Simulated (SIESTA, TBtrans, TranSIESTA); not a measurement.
# Transport through 7 atomic layers of Si(001) between NiSi2(001) leads (relaxed at zero bias, lead layers held), part 5 of 5

Aim: how much does the transmission of 7 atomic layers of Si(001) between NiSi2(001) leads (relaxed at zero bias, lead layers held) hang on the level of theory, and what does each level cost? The current runs along the third cell vector; the first and last atoms are layers of the leads.

SIESTA 5.4.2, TranSIESTA 5.4.2 and TBtrans 5.4.2; PBE, numerical atomic orbitals (DZP), PseudoDojo norm-conserving files converted to PSML; other levels are named step by step (the session's first sound run).

So far, conductance (G₀): step 5 (T(E) at 0 V, case PBE, DZP) 0.140; step 7 (T(E) at 0 V, case periodic cell) 0.142; step 9 (T(E) at 0 V, case energy shift 0.02 Ry) 0.142; step 11 (transmission at zero bias, case basis TZP) 0.143; step 13 (T(E) at 0 V, case two zetas on s and p semicore shells) 0.141.

### 16. The junction at zero bias, case lead nz 1

This step: PBE, numerical atomic orbitals (DZP), PseudoDojo norm-conserving files converted to PSML; open system by non-equilibrium Green functions (TranSIESTA 5.4.2).

System of this step: 7 atomic layers of Si(001) between NiSi2(001) leads as built, then relaxed. The cell holds 45 atoms: 12 Ni and 33 Si. Cell: a = 3.847 Å, b = 3.847 Å, c = 43.805 Å, α = 90.0°, β = 90.0°, γ = 90.0°. Regions: left electrode layer, 12 atoms (4 Ni and 8 Si); scattering region, 21 atoms (4 Ni and 17 Si); right electrode layer, 12 atoms (4 Ni and 8 Si). The structure's axis is c.

Changed here: lead nz 1. The electrode was run again at this level first.

DEV.fdf

```
SystemLabel DEV
NumberOfAtoms 45
NumberOfSpecies 2
%block ChemicalSpeciesLabel
  1 28 Ni
  2 14 Si
%endblock ChemicalSpeciesLabel
LatticeConstant 1.0 Ang
%block LatticeVectors
  3.846661 0.000000 0.000000
  0.000000 3.846661 0.000000
  0.000000 0.000000 43.805500
%endblock LatticeVectors
AtomicCoordinatesFormat Ang
%block AtomicCoordinatesAndAtomicSpecies
  0.000000 0.000000 0.680000 1
  1.923330 0.000000 2.040000 2
  0.000000 1.923330 2.040000 2
  1.923330 1.923330 3.400000 1
  1.923330 0.000000 4.760000 2
  0.000000 1.923330 4.760000 2
  0.000000 0.000000 6.120000 1
  1.923330 0.000000 7.480000 2
  0.000000 1.923330 7.480000 2
  1.923330 1.923330 8.840000 1
  1.923330 0.000000 10.200000 2
  0.000000 1.923330 10.200000 2
  -0.000002 -0.000003 11.535065 1
  1.923330 -0.000000 12.866515 2
  -0.000000 1.923330 12.869638 2
  1.923330 1.923330 14.233644 1
  1.923330 -0.000000 15.463490 2
  -0.000000 1.923330 15.668249 2
  -0.000000 -0.000000 17.168722 2
  1.923330 -0.000000 18.561475 2
  1.923330 1.923330 19.891991 2
  -0.000000 1.923330 21.222854 2
  -0.000000 -0.000000 22.553703 2
  1.923330 -0.000000 23.884367 2
  1.923330 1.923330 25.276800 2
  1.923330 -0.000000 26.983583 2
  -0.000000 1.923330 26.778207 2
  -0.000000 -0.000000 28.212934 1
  1.923330 -0.000000 29.587481 2
  -0.000000 1.923330 29.584887 2
  1.923330 1.923330 30.923169 1
  1.923330 -0.000000 32.267217 2
  -0.000000 1.923330 32.270081 2
  0.000000 0.000000 33.605500 1
  1.923330 0.000000 34.965500 2
  0.000000 1.923330 34.965500 2
  1.923330 1.923330 36.325500 1
  1.923330 0.000000 37.685500 2
  0.000000 1.923330 37.685500 2
  0.000000 0.000000 39.045500 1
  1.923330 0.000000 40.405500 2
  0.000000 1.923330 40.405500 2
  1.923330 1.923330 41.765500 1
  1.923330 0.000000 43.125500 2
  0.000000 1.923330 43.125500 2
%endblock AtomicCoordinatesAndAtomicSpecies
XC.Functional GGA
XC.Authors PBE
PAO.BasisSize DZP
PAO.EnergyShift 0.01 Ry
PAO.SplitNorm 0.15
Mesh.Cutoff 300 Ry
ElectronicTemperature 300 K
Spin non-polarized
MaxSCFIterations 60
SCF.MustConverge true
SCF.DM.Tolerance 0.002
SCF.H.Tolerance 0.03 eV
TS.SCF.DM.Tolerance 0.0001
TS.SCF.H.Tolerance 2.205e-04 Ry
SCF.Mixer.Method Pulay
SCF.Mixer.Weight 0.05
SCF.Mixer.History 10
WriteMullikenPop 1
%block kgrid.MonkhorstPack
  8 0 0 0.0
  0 8 0 0.0
  0 0 2 0.0
%endblock kgrid.MonkhorstPack
%block TS.Elecs
  Left
  Right
%endblock TS.Elecs
%block TS.Elec.Left
  HS ELEC.TSHS
  DM-init bulk
  chemical-potential Left
  semi-inf-direction -A3
  electrode-position 1
  bulk true
  Eta 0.0001 eV
  Out-of-core true
  tbt.Out-of-core false
%endblock TS.Elec.Left
%block TS.Elec.Right
  HS ELEC.TSHS
  DM-init bulk
  chemical-potential Right
  semi-inf-direction +A3
  electrode-position end -1
  bulk true
  Eta 0.0001 eV
  Out-of-core true
  tbt.Out-of-core false
%endblock TS.Elec.Right
%block TS.ChemPots
  Left
  Right
%endblock TS.ChemPots
%block TS.ChemPot.Left
  mu V/2
  contour.eq
    begin
      C-Left
      T-Left
    end
%endblock TS.ChemPot.Left
%block TS.Contour.C-Left
  part circle
  from -130.0 eV + V/2 to -10 kT + V/2
  points 40
  method g-legendre
%endblock TS.Contour.C-Left
%block TS.Contour.T-Left
  part tail
  from prev to inf
  points 10
  method g-fermi
%endblock TS.Contour.T-Left
%block TS.ChemPot.Right
  mu -V/2
  contour.eq
    begin
      C-Right
      T-Right
    end
%endblock TS.ChemPot.Right
%block TS.Contour.C-Right
  part circle
  from -130.0 eV - V/2 to -10 kT - V/2
  points 40
  method g-legendre
%endblock TS.Contour.C-Right
%block TS.Contour.T-Right
  part tail
  from prev to inf
  points 10
  method g-fermi
%endblock TS.Contour.T-Right
TS.Elecs.Neglect.Principal true
TS.Contours.Eq.Pole 2.5 eV
%block TS.Contours.nEq
  neq
%endblock TS.Contours.nEq
%block TS.Contour.nEq.neq
  part line
  from -|V|/2 - 5 kT to |V|/2 + 5 kT
  delta 0.02 eV
  method mid-rule
%endblock TS.Contour.nEq.neq
Diag.ParallelOverK true
SaveElectrostaticPotential true
DM.UseSaveDM true
SolutionMethod transiesta
TS.Voltage 0 eV
TS.SCF.dQ.Converge false
TS.Contours.nEq.Eta 0.005 eV
```

The run is started by

```sh
$ OMP_NUM_THREADS=1 mpirun -n 8 siesta DEV.fdf > dzp.v0.scf0.out
```

Log:

```text
[set-up: chosen lines alone; mixer, timer, moment and ruler lines and repeats of a warning are left out throughout]
                           *  WELCOME TO SIESTA  *
reinit: Reading from file DEV.fdf
reinit: System Label: DEV
Semicore shell(s) with  8 electrons included in the valence for Ni
# WARNING: This information might be incomplete!
siesta: System type = bulk
initatomlists: Number of atoms, orbitals, and projectors:     45   657   810
redata: Spin configuration                          = none
redata: Mesh Cutoff                                 =   300.0000 Ry
redata: Max. number of SCF Iter                     =       60
Total number of electrons:   348.000000
siesta: k-grid: Number of k-points = 77
Electrode: Left has very few k-points in the semi-infinite direction, at least 20 is recommended.
ts: Voltage                                         =    0.0000 Volts
ts: Electronic temperature                          =  300.000000 K
ts: Solution method                                 =    BTD
ts:           >> Electrodes <<
ts: >> Left
ts:   Semi-infinite direction for electrode         = negative wrt. E3
ts:   Chemical shift                                =    0.000000 eV
ts:   Electronic temperature                        =  300.000000 K
ts:   Bulk H, S in electrode region                 =    T
ts: >> Right
ts:   Semi-infinite direction for electrode         = positive wrt. E3
ts:   Chemical shift                                =    0.000000 eV
ts:   Electronic temperature                        =  300.000000 K
ts:   Bulk H, S in electrode region                 =    T
ts:            >> Residual contour <<
ts:    Number of poles                              =   16
ts:          >> Equilibrium contour <<
 Left principal cell is perfect!
 Right principal cell is perfect!
Attempting to read DM, EDM from TSDE file... Failed...
Attempting to read DM from file... Failed...
transiesta: Initialization run using siesta
InitMesh: MESH = 48 x 48 x 480 = 1105920
InitMesh: Mesh cutoff (required, used) =   300.000   331.839 Ry
[...]
iscf     Eharris(eV)        E_KS(eV)     FreeEng(eV)     dDmax    Ef(eV) dHmax(eV)
   scf:    1   -56088.497904   -57801.191094   -57801.230405  1.705064 -2.744256260.608411
   scf:    2    67823.439632   -18462.852812   -18462.907200  1.586864  1.597682**********
   scf:    3   -62384.004455   -58256.904096   -58256.947340  1.710478 -2.887830174.058442
   scf:    4   -58496.522753   -58508.725547   -58508.759285  0.219996 -2.686629 29.719459
   scf:    5   -58477.217244   -58519.309564   -58519.333010  0.119863 -2.933663 89.516597
   scf:    6   -58520.331784   -58531.650228   -58531.674820  0.056046 -3.015092 76.777000
   scf:    7   -58575.904171   -58560.080739   -58560.101891  0.082444 -3.421329 59.943742
   scf:    8   -58574.931847   -58568.161884   -58568.183272  0.019342 -3.514942 46.915888
   scf:    9   -58581.133046   -58575.603757   -58575.628447  0.015682 -3.616073 28.683164
   scf:   10   -58580.900885   -58579.664855   -58579.698718  0.015145 -3.716166  5.137617
   scf:   11   -58579.792622   -58579.842841   -58579.879306  0.009648 -3.745377  2.028605
   scf:   12   -58580.098868   -58579.996376   -58580.033641  0.031686 -3.766355  3.477668
[... 57 further cycles ...]
ts-scf:   49   -70936.559047   -70936.484351   -70936.484351  0.000875 -3.754500  0.110968
ts-q:         D        E1        C1        E2        C2         dQ
ts-q:   138.164   102.125     1.888   102.125     1.822 -0.172E-03
ts-scf:   50   -70936.558072   -70936.521340   -70936.521340  0.000880 -3.754500  0.029856
ts-q:   138.165   102.125     1.889   102.125     1.822  0.116E-02
ts-scf:   51   -70936.573251   -70936.547349   -70936.547349  0.000775 -3.754500  0.084739
ts-q:   138.165   102.125     1.888   102.125     1.822  0.385E-03
ts-scf:   52   -70936.548240   -70936.547814   -70936.547814  0.000939 -3.754500  0.009605
ts-q:   138.165   102.125     1.888   102.125     1.822 -0.246E-03
ts-scf:   53   -70936.506326   -70936.527059   -70936.527059  0.000729 -3.754500  0.006802
ts-q:   138.165   102.125     1.888   102.125     1.822 -0.189E-03
ts-scf:   54   -70936.528349   -70936.527706   -70936.527706  0.000656 -3.754500  0.008036
ts-q:   138.165   102.125     1.888   102.125     1.822 -0.209E-03
ts-scf:   55   -70936.531475   -70936.529590   -70936.529590  0.000107 -3.754500  0.005700
ts-q:   138.165   102.125     1.888   102.125     1.822 -0.305E-03
ts-scf:   56   -70936.531665   -70936.530626   -70936.530626  0.000397 -3.754500  0.009214
ts-q:   138.165   102.125     1.888   102.125     1.822 -0.225E-03
ts-scf:   57   -70936.534125   -70936.532377   -70936.532377  0.000315 -3.754500  0.008728
ts-q:   138.165   102.125     1.888   102.125     1.822 -0.174E-03
ts-scf:   58   -70936.527388   -70936.529884   -70936.529884  0.000201 -3.754500  0.002644
ts-q:   138.165   102.125     1.888   102.125     1.822 -0.100E-03
ts-scf:   59   -70936.536122   -70936.533004   -70936.533004  0.000107 -3.754500  0.001092
ts-q:   138.165   102.125     1.888   102.125     1.822 -0.118E-04
ts-scf:   60   -70936.536759   -70936.534883   -70936.534883  0.000051 -3.754500  0.002134
SCF Convergence by DM+H criterion
max |DM_out - DM_in|         :     0.0000511409
max |H_out - H_in|      (eV) :     0.0021344871
     Q(TS) - Q(dev)          :    -0.0000117799
SCF cycle converged after 60 iterations
[...]
siesta: E_KS(eV) =           -58583.9987
[...]
Max    3.911620    constrained
[...]
Max    3.911620    constrained
[...]
transiesta: Charge distribution, target =    348.00000
Total charge                  [Q]  :    347.99999
Device                        [D]  :    138.16465
Left                          [E1] :   102.12538
Left                 / device [C1] :     1.88799
Right                         [E2] :   102.12538
Right                / device [C2] :     1.82197
Other                         [O]  :      1.87462
Excess charge                [dQ]  : -1.17799E-05
[...]
siesta: Final energy (eV):
siesta:  Band Struct. =   -9751.085835
siesta:       Kinetic =   27214.599192
siesta:       Hartree =   89220.948401
siesta:         Edftu =       0.000000
siesta:       Eso     =       0.000000
siesta:    Ext. field =       0.000000
siesta:         Exch. =   -7875.497569
siesta:         Corr. =    -544.533071
siesta:     Bulk bias =       0.000000
siesta:   Exch.-corr. =   -8420.030640
siesta:  Ion-electron = -206657.446130
siesta:       Ion-ion =   40057.930439
siesta:       Ekinion =       0.000000
siesta: D3 dispersion =       0.000000
siesta:         Total =  -58583.998739
ts:         E-dN  =       0.000000
ts:     Band Stru =   -3503.956011
ts:       Kinetic =    9339.339721
ts:      Ion-elec = -201134.722804
ts:         Total =  -70936.534883
siesta:         Fermi =      -3.754500
[...]
WARNING: BASIS_ENTHALPY and BASIS_HARRIS_ENTHALPY files are deprecated. They will be removed in future releases.
[...]
Job completed
Job completed
```

Elapsed: 14 min, on 8 MPI ranks of AMD EPYC 7B13 (Zen 3), shared host; peak memory 3 GiB.

The run finished; it serves as a test, and its numbers are not taken as the result.

Side by side:

```
                            quantity   this run  sound run  difference
excess charge of the open region (e)  -1.180e-5     -0.007     0.00699
```

### 17. Transmission at zero bias, case lead nz 1

This step: PBE, numerical atomic orbitals (DZP), PseudoDojo norm-conserving files converted to PSML; open system by non-equilibrium Green functions (TBtrans 5.4.2).

TBT.fdf

```
TS.Voltage 0 eV
%block TBT.k
  14 0 0 0.0
  0 14 0 0.0
  0 0 1 0.0
%endblock TBT.k
%block TBT.Contour.line
  from -1.02 eV to 1.02 eV
  delta 0.04 eV
  method mid-rule
%endblock TBT.Contour.line
TBT.T.Bulk true
TBT.DOS.Gf true
TBT.T.Eig 0
TBT.Elecs.Eta 0.0001 eV
%include DEV.fdf
```

The run is started by

```sh
$ OMP_NUM_THREADS=1 mpirun -n 8 tbtrans TBT.fdf > dzp.v0.tbt0.out
```

Log:

```text
[set-up: chosen lines alone; mixer, timer, moment and ruler lines and repeats of a warning are left out throughout]
                           *  WELCOME TO TBtrans  *
reinit: Reading from file TBT.fdf
reinit: System Label: DEV
tbt: Number of transport k-points = 100
tbt: Electronic temperature (reference)             =  300.0000 K
tbt: No applied bias
tbt:           >> Electrodes <<
tbt: >> Left
tbt:   Chemical shift                               =    0.000000 eV
tbt:   Electronic temperature                       =  300.000000 K
tbt:   Electrode self-energy imaginary Eta          =  0.1000E-03 eV
tbt: >> Right
tbt:   Chemical shift                               =    0.000000 eV
tbt:   Electronic temperature                       =  300.000000 K
tbt:   Electrode self-energy imaginary Eta          =  0.1000E-03 eV
ts:              >> TBtrans contour <<
 Left principal cell is perfect!
 Right principal cell is perfect!
Region (21): [A]-device
  [ 13 -- 33 ]
  [ 1 -- 12 ]
  [ 13 -- 19 ]
  [ 34 -- 45 ]
Region (3): [TRI] device region
tbt: [memory] sum of electrode and sparse: 25.401 MB
tbt: Estimated file size of DEV.TBT.nc: 12.851 MB
[...]
Currents (ensure entire Fermi function window):
Left -> Right, V [V] / I [A]:  0.00000     V /  0.00000     A
Left -> Right, V [V] / P [W]:  0.00000     V /  0.00000     W
```

Wall time 3.3 min (8 MPI ranks); peak memory 0.61 GiB.

The run finished; it serves as a test, and its numbers are not taken as the result.

The two runs compared:

```csv
quantity,this run,sound run,difference
transmission at the Fermi level,0.15434,0.12353,0.0308
open channels of the lead,0.92268,0.98396,-0.0613
conductance (G₀),0.13068,0.14016,-0.00947
conductance per area (S/m²),6.843e13,7.339e13,-5.0e12
```

One result that differs is the transmission at the Fermi level, 0.154 against 0.124.

### 18. Results

| Property | Result |
| --- | --- |
| conductance, PBE, DZP | 0.140 G₀ |
| conductance, periodic cell | 0.142 G₀ |
| conductance, energy shift 0.02 Ry | 0.142 G₀ |
| conductance, basis TZP | 0.143 G₀ |
| conductance, two zetas on s and p semicore shells | 0.141 G₀ |
| largest force component left on a free atom in the relaxation shown, at its settings | 0.0442 eV/Å |

**Reading.** The conductance is 0.140 G0 by PBE, DZP and spans 0.140 (PBE, DZP) to 0.143 G0 (basis TZP) over the 5 levels of the ladder counted here; side tests aren't counted. So the choice hardly matters here. In the case PBE, DZP the junction passes 14 % of what the lead's channels allow. Among rungs that give a conductance the cost spans 60 to 251 core-minutes on shared hosts, where costs within about 30 % count as alike and the number of cycles enters too; among the ladder's rungs the cheapest within 10 % of the conductance by PBE, DZP is periodic cell, a match at the Fermi level that need not hold over the whole curve. In the case PBE, DZP T(E) doesn't run one way near the Fermi level; it lies from 0.12 to 0.16 within 0.08 eV. The transverse mesh and the energy step were not refined, so the conductance is not shown to be converged. TranSIESTA warns that the electrodes have fewer than the 20 k-points along the current that it recommends. The barrier is strained to the lead's lattice, with one termination and registry; semilocal functionals give it too small a gap. Of the session's 20 records, 4 are not shown: repeated electrode runs and relaxations, cycles of the same form as earlier ones, some side tests of settings, or summaries that rest on unsound runs.

[Logs are printed without paths, hosts, clocks, repeated set-up lines and the standing remarks that a program may print on its own settings, such as how far it seeks lower states.]

[Hosts, paths, dates, database ids (printed as entryN), source tags and the programs' standing remarks are cut or masked in the printed files.]

[The hand estimate by Mott's formula is printed only where it lies within 25 % of the full integral.]
